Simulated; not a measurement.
Consider MoS2/WS2 (heterobilayer).

The cell holds 6 atoms: 1 Mo, 4 S and 1 W. Cell: a = 3.116 Å, b = 3.116 Å, c = 41.200 Å, α = 90.0°, β = 90.0°, γ = 120.0°. Regions: layer 1 (MoS2), 3 atoms (1 Mo and 2 S); layer 2 (WS2), 3 atoms (1 W and 2 S). Vacuum lies along c.

```xyz
6
Lattice="3.1162 0.0000 0.0000 -1.5581 2.6987 0.0000 0.0000 0.0000 41.2000" Properties=species:S:1:pos:R:3
Mo    0.0000    1.7991   17.6537
S     1.5581    0.8996   19.2159
S     1.5581    0.8996   16.0908
W     1.5581    0.8996   23.5351
S     0.0000    1.7991   25.1092
S     0.0000    1.7991   21.9614
```

The structure was relaxed with PBEsol-D3(BJ). The runs that relaxed it are not among those shown. Spin-orbit coupling is left out unless a run names it. PAW set soft_2, made with PBE.

Gaps computed with an electronic-structure code without a self-energy: PBEsol 1.08 eV and HSE06 1.68 eV.

**Question.** Estimate the G0W0@PBEsol gap with 9×9×1 mesh, 671 empty bands, screening to 90 eV, default PAW files.

About 1.73 eV: on its mesh the run moves the gap from 1.17 eV by +0.65 eV, and the mesh misses the edges by 0.09 eV. Among the scalar-relativistic levels given, HSE06 is nearest (−0.05 eV). Bands and cutoff are finite, so the gap is not at the basis limit. The miss can reach some tenths of an eV and take either sign; the mesh is an error of its own. The mesh in the plane is coarse for a sheet; gap and any exciton binding can still move on denser ones. The many-body steps are scalar-relativistic: spin-orbit coupling is not in them.

Wall times of the underlying runs (MoWS4, 6 atoms, k-mesh 9×9×1, cutoff 420 eV), all on 1 × NVIDIA H100 80GB HBM3 (shared by up to 6 runs) with 3 threads of AMD EPYC 7R13 (Zen 3), shared host:

| run | level | empty bands | screening cutoff | frequencies | wall time |
| --- | --- | --- | --- | --- | --- |
| SCF and bands | PBEsol | – | – | – | 13 s |
| G0W0 | PBEsol | 671 | 90 eV | contour deformation | 3.4 min |
| SCF and bands | HSE06 | – | – | – | 54 s |

[Paths, hosts, dates, memory and timing lines, banners, echoed tables and standing remarks are left out of the program output.]

[Logs are printed without paths, hosts, clocks, repeated set-up lines and the standing remarks that a program may print on its own settings, such as how far it seeks lower states.]

[Runs of the session that timed out or met a known fault of the program may be left out.]

[Cells called generated may have been cut or substituted from an entry of the Crystallography Open Database or the Materials Project.]

[Hosts, paths, dates, database ids (printed as entryN), source tags and the programs' standing remarks are cut or masked in the printed files.]
